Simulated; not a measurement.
## Ag-Pt-Ag stack of (111) layers: electron–phonon coupling and resistivity

Question: is the lattice of Ag-Pt-Ag stack of (111) layers stable, and if so, what are its coupling constant and resistivity?

Program: an electronic-structure code. Level of theory: DFT PBE, scalar-relativistic, plane waves, PAW; PAW set soft_1. Results are calculated unless marked as measured.

This is a report of a sequence of runs, with most program output left out.

In doubt: the program doubts the meshes or the phonons of the coupling sums (steps 7, 9), which bears on λ, Tc and transport values.

## (1) The starting structure

The cell holds 3 atoms: 2 Ag and 1 Pt. Cell: a = 2.772 Å, b = 2.772 Å, c = 15.526 Å, α = 90.0°, β = 90.0°, γ = 120.0°. Vacuum lies along c.

Structure file:

```cif
data_structure
_symmetry_space_group_name_H-M 'P 1'
_symmetry_Int_Tables_number 1
_cell_length_a 2.7719
_cell_length_b 2.7719
_cell_length_c 15.5264
_cell_angle_alpha 90.000
_cell_angle_beta 90.000
_cell_angle_gamma 120.000
_cell_volume 103.31
loop_
_atom_site_label
_atom_site_type_symbol
_atom_site_fract_x
_atom_site_fract_y
_atom_site_fract_z
_atom_site_occupancy
Ag1 Ag 0.00000 0.00000 0.35423 1
Pt2 Pt 0.33333 0.66667 0.50000 1
Ag3 Ag 0.66667 0.33333 0.64577 1
```

## (2) A first look on a coarse mesh

A single point on a coarse mesh shows the starting pressure, whether the crystal is a metal and what a step costs.

The input, input.yaml:

```yaml
crystal:
  lattice:
    - [2.77186, 0.0, 0.0]
    - [-1.38593, 2.4005, 0.0]
    - [0.0, 0.0, 15.52643]
  atoms:
    - { symbol: Ag, position: [0.0, 0.0, 0.35423477] }
    - { symbol: Pt, position: [0.33333333, 0.66666667, 0.5] }
    - { symbol: Ag, position: [0.66666667, 0.33333333, 0.64576523] }
  periodic: [true, true, false]
kpoints:
  mp_grid: { grid: [9, 9, 1] }
hamiltonian:
  xc: pbe
  pseudopotentials: { kind: paw, paw: { folder: soft_1 } }
scf:
  occupations: { method: gaussian, width: 0.1 }
output:
  forces: true
  stress: true
  eigenvalues: true
```

Launch:

```
dft run input.yaml --threads 4 --pin off --max-ram 12288MiB --backend cpu --events-out ev --progress --plain --runs-dir out
```

It took 1.6 s on 4 threads of Arm Neoverse V2, shared host; peak memory 0.56 GiB.

Numbers from this step:

| Item | Value |
| --- | --- |
| metallic on mesh | yes |
| gap on the k-mesh | 0 eV |

## (3) Rough relaxation

Large forces or a large pressure at the start call for a first relaxation with loose thresholds.

Edit input.yaml of step 2 so:

```diff
@@ -21 +21,6 @@
   eigenvalues: true
+relax:
+  adjacent_minimum: "off"
+  f_tol: 0.05
+  max_steps: 80
+  cell: { stress_2d_tol: 0.02 }
```

Run time: 12 s. Hardware: 4 threads; peak memory 0.58 GiB; 45 s of CPU time.

The steps of the relaxation:

```
step  energy less that of the first step (eV)  largest force component (eV/Å)  volume (Å³)
   1                                   0.0000                          0.9201       218.60
   2                                  -0.1461                          0.1731       226.31
   3                                  -0.1599                          0.0381       223.77
   4                                  -0.1608                          0.0011       222.96
  5*                                  -0.1613                          0.0010       222.96
   6                                  -0.1613                          0.0006       222.91
  7*                                  -0.1613                          0.0006       222.91
```

Relaxation steps marked * repeat the geometry before them on a plane-wave basis chosen anew for their cell, so energy and pressure can jump there.

Forces are held to the 12 operations that the run works with; a distortion that breaks them can't arise in this run.

```
cell as run  before  after  change
      a (Å)   2.772  2.799  +1.0 %
      b (Å)   2.772  2.799  +1.0 %
```

The atoms that moved most (Å, along periodic axes as changes of fractional coordinates times the final cell, across vacuum about the mean position):

```
atom     dx     dy      dz  length
 Ag3  0.000  0.000   0.162   0.162
 Ag1  0.000  0.000  -0.162   0.162
```

Final coordinates:

```cif
data_structure
_symmetry_space_group_name_H-M 'P 1'
_symmetry_Int_Tables_number 1
_cell_length_a 2.7991
_cell_length_b 2.7991
_cell_length_c 32.8529
_cell_angle_alpha 90.000
_cell_angle_beta 90.000
_cell_angle_gamma 120.000
_cell_volume 222.91
loop_
_atom_site_label
_atom_site_type_symbol
_atom_site_fract_x
_atom_site_fract_y
_atom_site_fract_z
_atom_site_occupancy
Ag1 Ag 0.00000 0.00000 0.16249 1
Pt2 Pt 0.33333 0.66667 0.23630 1
Ag3 Ag 0.66667 0.33333 0.31012 1
```

The relaxation ends with a largest force component of 6.0e-4 eV/Å.

## (4) Relaxation

Lattice constant and positions set the bands and the force constants, so the cell is relaxed first.

input.yaml, the sections that differ from step 3:

```yaml
crystal:
  lattice:
    - [2.7990586517, 0.0, 0.0]
    - [-1.3995293259, 2.4240558991, 0.0]
    - [0.0, 0.0, 32.8528545601]
  atoms:
    - { symbol: Ag, position: [0.0, 0.0, 0.1624876321] }
    - { symbol: Pt, position: [0.3333333333, 0.6666666667, 0.2363026015] }
    - { symbol: Ag, position: [0.6666666667, 0.3333333333, 0.310117571] }
  periodic: [true, true, false]
kpoints:
  mp_grid: { grid: [12, 12, 1] }
relax:
  adjacent_minimum: "off"
  f_tol: 0.005
  max_steps: 80
  cell: { stress_2d_tol: 0.02 }
# hamiltonian, scf, output: as in step 3
```

Run time: 16 s. Hardware: 4 threads; peak memory 0.61 GiB; 60 s of CPU time.

The steps of the relaxation:

```
step  energy less that of the first step (eV)  largest force component (eV/Å)  volume (Å³)
   1                                   0.0000                          0.0591       222.91
   2                                   0.0008                          0.0936       223.58
   3                                  -0.0011                          0.0069       224.24
   4                                  -0.0012                          0.0036       223.81
   5                                  -0.0012                          0.0000       223.87
   6                                  -0.0013                          0.0000       223.87
```

The log counts 1 steps on a newly chosen plane-wave basis, not all of them marked here; energy and pressure can jump at such steps. Relaxation step 2 was tried and not accepted.

```
cell as run  before  after  change
      a (Å)   2.799  2.805  +0.2 %
      b (Å)   2.799  2.805  +0.2 %
```

The atoms that moved most (Å, along periodic axes as changes of fractional coordinates times the final cell, across vacuum about the mean position):

```
atom     dx     dy      dz  length
 Ag1  0.000  0.000   0.020   0.020
 Ag3  0.000  0.000  -0.020   0.020
```

Final coordinates:

```xyz
3
Lattice="2.8051 0.0000 0.0000 -1.4025 2.4293 0.0000 0.0000 0.0000 32.8529" Properties=species:S:1:pos:R:3
Ag    0.0000    0.0000    5.3581
Pt    0.0000    1.6195    7.7632
Ag    1.4025    0.8098   10.1684
```

## (5) Tight relaxation

No force is left; the cell is relaxed once more with another smearing and tight thresholds.

input.yaml, the sections that differ from step 4:

```yaml
crystal:
  lattice:
    - [2.8050849703, 0.0, 0.0]
    - [-1.4025424852, 2.429274844, 0.0]
    - [0.0, 0.0, 32.8528545601]
  atoms:
    - { symbol: Ag, position: [0.0, 0.0, 0.163092417] }
    - { symbol: Pt, position: [0.3333333333, 0.6666666667, 0.2363026015] }
    - { symbol: Ag, position: [0.6666666667, 0.3333333333, 0.3095127861] }
  periodic: [true, true, false]
scf:
  occupations: { method: methfessel_paxton, width: 0.2 }
relax:
  adjacent_minimum: "off"
  f_tol: 0.001
  max_steps: 60
  cell: { stress_2d_tol: 0.002 }
# kpoints, hamiltonian, output: as in step 4
```

It took 14 s on 4 threads; peak memory 0.61 GiB; 53 s of CPU time.

Little changed from the start: no atom moved by 0.005 Å and no cell edge by 0.1 %.

## (6) Phonons by linear response: q 2×2×1, k 6×6×1

Before any scattering is computed, the phonons show whether the structure is a minimum.

The input, input.yaml:

```yaml
crystal:
  lattice:
    - [2.8046327038, 0.0, 0.0]
    - [-1.4023163519, 2.4288831698, 0.0]
    - [0.0, 0.0, 32.8528545601]
  atoms:
    - { symbol: Ag, position: [0.0, 0.0, 0.1630672459] }
    - { symbol: Pt, position: [0.3333333333, 0.6666666667, 0.2363026015] }
    - { symbol: Ag, position: [0.6666666667, 0.3333333333, 0.3095379571] }
  periodic: [true, true, false]
kpoints:
  mp_grid: { grid: [6, 6, 1] }
hamiltonian:
  xc: pbe
  pseudopotentials: { kind: paw, paw: { folder: soft_1 } }
scf:
  occupations: { method: methfessel_paxton, width: 0.2 }
output:
  eigenvalues: true
phonons:
  method: dfpt
  qmesh: [2, 2, 1]
  temperatures: { t_max: 1000, t_step: 50 }
  qpath:
    path:
      - [0.0, 0.0, 0.0]
      - [0.5, 0.0, 0.0]
      - [0.33333333, 0.33333333, 0.0]
      - [0.0, 0.0, 0.0]
    npoints: 10
```

Elapsed: 47 s, on 4 threads; peak memory 0.9 GiB; 2.9 min of CPU time.

This step gave:

```
zero point energy                                                              : 0.06100 eV/cell
share of imaginary modes in the plain interpolation between solved wavevectors : 0.0015
highest frequency, solved or plainly interpolated                              : 190.8 cm⁻¹
```

Solved on the 2×2×1 mesh alone; all other wavevectors are interpolated. Phonon branches along the path, in cm⁻¹:

```
  point  branch 1  branch 2  branch 3  branch 4  branch 5  branch 6  branch 7  branch 8  branch 9
      Γ         0         0         0        38        38        54        54        97       136
halfway        45        70        72        79        93       109       122       136       145
      M        60        90       101       106       110       120       137       189       191
halfway        66        85       105       118       129       132       138       182       184
      K        77        77       103       132       132       162       162       162       168
halfway        52        70        90        95        99       116       124       146       152
      Γ         0         0         0        38        38        54        54        97       136
```

Among the solved wavevectors the lowest mode, translations apart, is 37.6 cm⁻¹, so these are real on this k mesh.

## (7) Coupling and resistivity: q 2×2×1, k 6×6×1, scattering 12×12×1

A first run on coarse meshes.

Edit input.yaml of step 6 so:

```diff
@@ -30 +30,6 @@
     npoints: 10
+  electrical_resistivity:
+    mesh: [12, 12, 1]
+    temperatures: [20.0, 50.0, 77.0, 100.0, 150.0, 200.0, 300.0, 400.0, 600.0, 800.0]
+  superconductivity: { mesh: [12, 12, 1], eliashberg_equations: false }
+  electron_occupations: "off"
```

Run time: 65 s. Hardware: 4 threads; peak memory 1.8 GiB; 4 min of CPU time.

Numbers from this step:

```
cell height                          : 32.85 Å
sheet resistance 300K                : 43.04 Ω/square, mean in the plane
resistivity at 300 K                 : 14.14 μΩ cm, mean of the axes, of the whole cell with its vacuum
coupling constant λ                  : 0.2305
density of states at the Fermi level : 0.5756 states/eV a spin and cell
log mean phonon energy ħω_log        : 8.209 meV
transport coupling constant λ_tr     : 0.2253, 0.2253, 0 (xx, yy, zz)
Drude plasma energy                  : 3.686, 3.686, 0 eV (xx, yy, zz), of the whole cell with its vacuum
second-moment phonon energy ħω₂      : 11.76 meV
```

Of the whole cell with its vacuum, so only the sheet resistance is a property of the layer; the means are those of the plane. Resistivity, by row:

```
T (K)  ρ_xx (μΩ cm)     ρ_yy  ρ_zz  ρ by Ziman's lowest order, mean  ρ by relaxation times, mean  within 2 % of the coarser mesh
   20       0.09333  0.09333     -                           0.2006                       0.1979                              no
   50         1.212    1.212     -                             1.94                        1.655                              no
   77         2.681    2.681     -                            3.994                        3.405                              no
  100         3.947    3.947     -                            5.744                        4.895                              no
  150         6.594    6.594     -                            9.456                        8.014                              no
  200         9.145    9.145     -                             13.1                        11.03                              no
  300         14.14    14.14     -                            20.33                        16.94                              no
  400         19.09    19.09     -                            27.57                         22.8                              no
  600         29.02    29.02     -                             42.2                         34.5                              no
  800         39.03    39.03     -                            57.15                        46.29                              no
```

The program warns of modes at or below zero frequency in the interpolation and leaves them out of its thermodynamic sums. Some states were left unconverged by the eigensolver. By its own test the run is not converged in the mesh. λ = 0.231 and 43.0 Ω per square at 300 K. The run's own test puts 25 % between its two finest meshes on the component of the resistivity at 300 K that moves most, so it is not converged.

## (8) Coupling and resistivity: q 3×3×1, k 9×9×1, scattering 18×18×1

The next rung changes the q mesh, which sets the reach of the force constants and couplings; the k mesh of the density and its response; the scattering mesh, which samples the Fermi surface.

input.yaml, the sections that differ from step 7:

```yaml
kpoints:
  mp_grid: { grid: [9, 9, 1] }
phonons:
  method: dfpt
  qmesh: [3, 3, 1]
  temperatures: { t_max: 1000, t_step: 50 }
  qpath:
    path:
      - [0.0, 0.0, 0.0]
      - [0.5, 0.0, 0.0]
      - [0.33333333, 0.33333333, 0.0]
      - [0.0, 0.0, 0.0]
    npoints: 10
  electrical_resistivity:
    mesh: [18, 18, 1]
    temperatures: [20.0, 50.0, 77.0, 100.0, 150.0, 200.0, 300.0, 400.0, 600.0, 800.0]
  superconductivity: { mesh: [18, 18, 1] }
# crystal, hamiltonian, scf, output: as in step 7
```

The job ended after 3.7 min (4 threads; peak memory 2.8 GiB).

This step gave:

```yaml
zero_point_energy: 0.06116 eV/cell
share_of_imaginary_modes_in_the_plain_interpolation_between_solved_wavevectors: 0
highest_frequency_solved_or_plainly_interpolated: 191.7 cm⁻¹
sheet_resistance_300k: 41.77 Ω/square, mean in the plane
resistivity_at_300_k: 13.72 μΩ cm, mean of the axes, of the whole cell with its vacuum
coupling_constant_lambda: 0.2068
density_of_states_at_the_fermi_level: 0.6182 states/eV a spin and cell
log_mean_phonon_energy_omega_log: 10.82 meV
transport_coupling_constant_lambda_tr: 0.1981, 0.1981, 0 (xx, yy, zz)
second_moment_phonon_energy_omega: 12.76 meV
```

Some points of the scattering mesh along the symmetry lines, up to three branches each (those of largest λ), at most 39 rows; the frequencies are those of the scattering step, which can differ from the solved and plainly interpolated ones; single rows converge slowly. Mode couplings:

```
    q1      q2  q3  branch  ħω (meV)     λ_q  half width (meV)
0.3333       0   0       1      7.01  0.0249           0.00238
0.3333       0   0       2      9.56  0.0266           0.00472
0.3333       0   0       7     17.84  0.0301            0.0186
0.3889  0.2222   0       2      9.17  0.0591           0.00965
0.3889  0.2222   0       4     14.38   0.189            0.0758
0.3889  0.2222   0       7     18.31  0.0462            0.0301
0.2778  0.2778   0       1      8.75  0.0372           0.00553
0.2778  0.2778   0       2       8.9   0.036           0.00554
0.2778  0.2778   0       4     14.64   0.132            0.0549
0.1111  0.1111   0       1      4.39  0.0962            0.0036
0.1111  0.1111   0       3      8.35  0.0177            0.0024
0.1111  0.1111   0       4      9.22  0.0421           0.00694
```

The self-energy step met imaginary modes, so this run fell back to plain Fourier phonons and is not comparable with runs that kept it. Some states were left unconverged by the eigensolver. By its own test the run is not converged in the mesh. λ = 0.207 and 41.8 Ω per square at 300 K, against 0.231 and 43.0 in the run with q 2×2×1, k 6×6×1, scattering 12×12×1 (-10.3 % and -3.0 %). N(E_F) moves by +7.4 % and the coupling-weighted phonon energy by +8.5 %; λ goes as N/ω², which would give -8.7 % if the matrix elements stayed. The run's own test puts 9 % between its two finest meshes on the component of the resistivity at 300 K that moves most, more than that change.

## (9) Electron–phonon run: cutoff 700 eV

input.yaml, the sections that differ from step 8:

```yaml
kpoints:
  mp_grid: { grid: [6, 6, 1] }
basis:
  ecutwfc: 700.0
phonons:
  method: dfpt
  qmesh: [2, 2, 1]
  temperatures: { t_max: 1000, t_step: 50 }
  qpath:
    path:
      - [0.0, 0.0, 0.0]
      - [0.5, 0.0, 0.0]
      - [0.33333333, 0.33333333, 0.0]
      - [0.0, 0.0, 0.0]
    npoints: 10
  electrical_resistivity:
    mesh: [12, 12, 1]
    temperatures: [20.0, 50.0, 77.0, 100.0, 150.0, 200.0, 300.0, 400.0, 600.0, 800.0]
  electron_occupations: "off"
# crystal, hamiltonian, scf, output: as in step 8
```

Run time: 2.3 min. Hardware: 4 threads; peak memory 3.6 GiB.

Numbers from this step:

```
zero point energy                                                              : 0.06089 eV/cell
share of imaginary modes in the plain interpolation between solved wavevectors : 0.0015
highest frequency, solved or plainly interpolated                              : 190.3 cm⁻¹
sheet resistance 300K                                                          : 43.22 Ω/square, mean in the plane
resistivity at 300 K                                                           : 14.2 μΩ cm, mean of the axes, of the whole cell with its vacuum
coupling constant λ                                                            : 0.2316
density of states at the Fermi level                                           : 0.5754 states/eV a spin and cell
log mean phonon energy ħω_log                                                  : 8.168 meV
transport coupling constant λ_tr                                               : 0.2262, 0.2262, 0 (xx, yy, zz)
Drude plasma energy                                                            : 3.685, 3.685, 0 eV (xx, yy, zz), of the whole cell with its vacuum
second-moment phonon energy ħω₂                                                : 11.72 meV, from the broadened α²F curve
```

Some points of the scattering mesh along the symmetry lines, up to three branches each (those of largest λ), at most 39 rows; the frequencies are those of the scattering step, which can differ from the solved and plainly interpolated ones; single rows converge slowly. Mode couplings:

```
    q1      q2  q3  branch  ħω (meV)     λ_q  half width (meV)
0.1667       0   0       1      3.51    0.11           0.00246
0.1667       0   0       2      6.32  0.0187           0.00135
0.1667       0   0       3      7.32  0.0923           0.00895
0.4167       0   0       1      7.39  0.0497           0.00492
0.4167       0   0       5     13.94  0.0202           0.00708
0.4167       0   0       7     16.58  0.0303             0.015
0.4167  0.1667   0       1      8.23   0.048           0.00587
0.4167  0.1667   0       4     14.66  0.0504            0.0196
0.4167  0.1667   0       7     17.11  0.0299            0.0158
0.1667  0.1667   0       1      6.47  0.0261           0.00198
0.1667  0.1667   0       2      8.69  0.0664           0.00906
0.1667  0.1667   0       6     14.41  0.0302            0.0113
```

The program warns of modes at or below zero frequency in the interpolation and leaves them out of its thermodynamic sums. Some states were left unconverged by the eigensolver. By its own test the run is not converged in the mesh. λ = 0.232 and 43.2 Ω per square at 300 K, against 0.231 and 43.0 in the run with q 2×2×1, k 6×6×1, scattering 12×12×1 (+0.5 % and +0.4 %).

[end of part 1 of 2]

[Logs are printed without paths, hosts, clocks, repeated set-up lines and the standing remarks that a program may print on its own settings, such as how far it seeks lower states.]

[Hosts, paths, dates, database ids (printed as entryN), source tags and the programs' standing remarks are cut or masked in the printed files.]
